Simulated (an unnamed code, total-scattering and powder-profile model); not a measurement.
**Cell from a noisy scan: CdNi2N2**

Simulated profile: kinematic lines, pseudo-Voigt shape with a Gaussian part from the instrument and a Lorentzian part 0.9λ/(D cos θ) + 4ε tan θ from the sample; no absorption or asymmetry.

Set-up: Cu Kα1+Kα2 X-rays, λ = 1.5406 Å (Kα1); 10° to 80° in steps of 0.01°; instrument width H² = U tan²θ + V tan θ + W with U = 0.0124, V = -0.00453, W = 0.0116 deg²; strongest peak 100000 counts, Poisson noise, background 1 % of it at low angle. The phase is pure CdNi2N2. The structure is made up (other elements in a known structure type) and was relaxed with DFT (PBEsol) in that symmetry; it need not be stable. Peaks picked from the smoothed scan:

| 2θ (°) | height | FWHM (°) |
| --- | --- | --- |
| 19.335 | 8.6 | 0.145 |
| 25.478 | 100.0 | 0.154 |
| 37.802 | 24.2 | 0.184 |
| 38.970 | 93.5 | 0.195 |
| 39.221 | 37.5 | 0.067 |
| 48.108 | 33.1 | 0.214 |
| 52.316 | 0.9 | 0.239 |
| 55.206 | 15.3 | 0.243 |
| 55.598 | 8.9 | 0.128 |
| 62.741 | 8.1 | 0.165 |
| 63.734 | 22.2 | 0.169 |
| 63.903 | 12.0 | 0.049 |
| 70.393 | 7.7 | 0.138 |
| 70.590 | 4.2 | 0.070 |
| 70.907 | 11.3 | 0.162 |
| 71.104 | 6.0 | 0.067 |
| 76.204 | 2.4 | 0.109 |
| 76.532 | 5.5 | 0.187 |
| 76.767 | 3.2 | 0.137 |

Picked widths are read at half the prominence, so those of peaks with close neighbours or at the end of the range are artefacts. Some picked peaks are Kα2 partners.

**Task.** Index the well-separated peaks and refine the cell.

On tetragonal axes (1/d² = (h² + k²)/a² + l²/c²) the peaks free of neighbours at other d are 19.335° = 002, 25.478° = 101, 37.802° = 103, 48.108° = 200, 62.741° = 213, 63.734° = 204. Least squares on the picked positions gives a = 3.7800 Å, c = 9.1786 Å, r.m.s. 0.0086° in 2θ. The other picked peaks are weak, overlap or lie at the end of the range, and are left out of the fit. Where Kα1 and Kα2 aren't resolved the maximum lies above the Kα1 position, which biases the cell low.

The simulation used a = 3.7801 Å, c = 9.1813 Å in I4/mmm, with crystallites of 200 nm; 18 lines above 0.2 % of the strongest lie in the range and 19 maxima were picked. The fitted edges miss the true ones by up to 0.0027 Å.

All indices obey h+k+l=2n, so the lattice is body-centred (I). The space group sets no further condition on zones or rows. Absences alone leave I4, I-4, I4/m, I422, I4mm, I-4m2, I-42m and I4/mmm; intensities must choose among them.

Run time: 2.4 min on 4 threads of Arm Neoverse V2, shared host (unnamed code, cell relaxation, PBEsol, spin-polarised, CdNi2N2, 5 atoms, k-mesh 11×11×11, cutoff 420 eV).

[A formula made up here can match a known compound.]
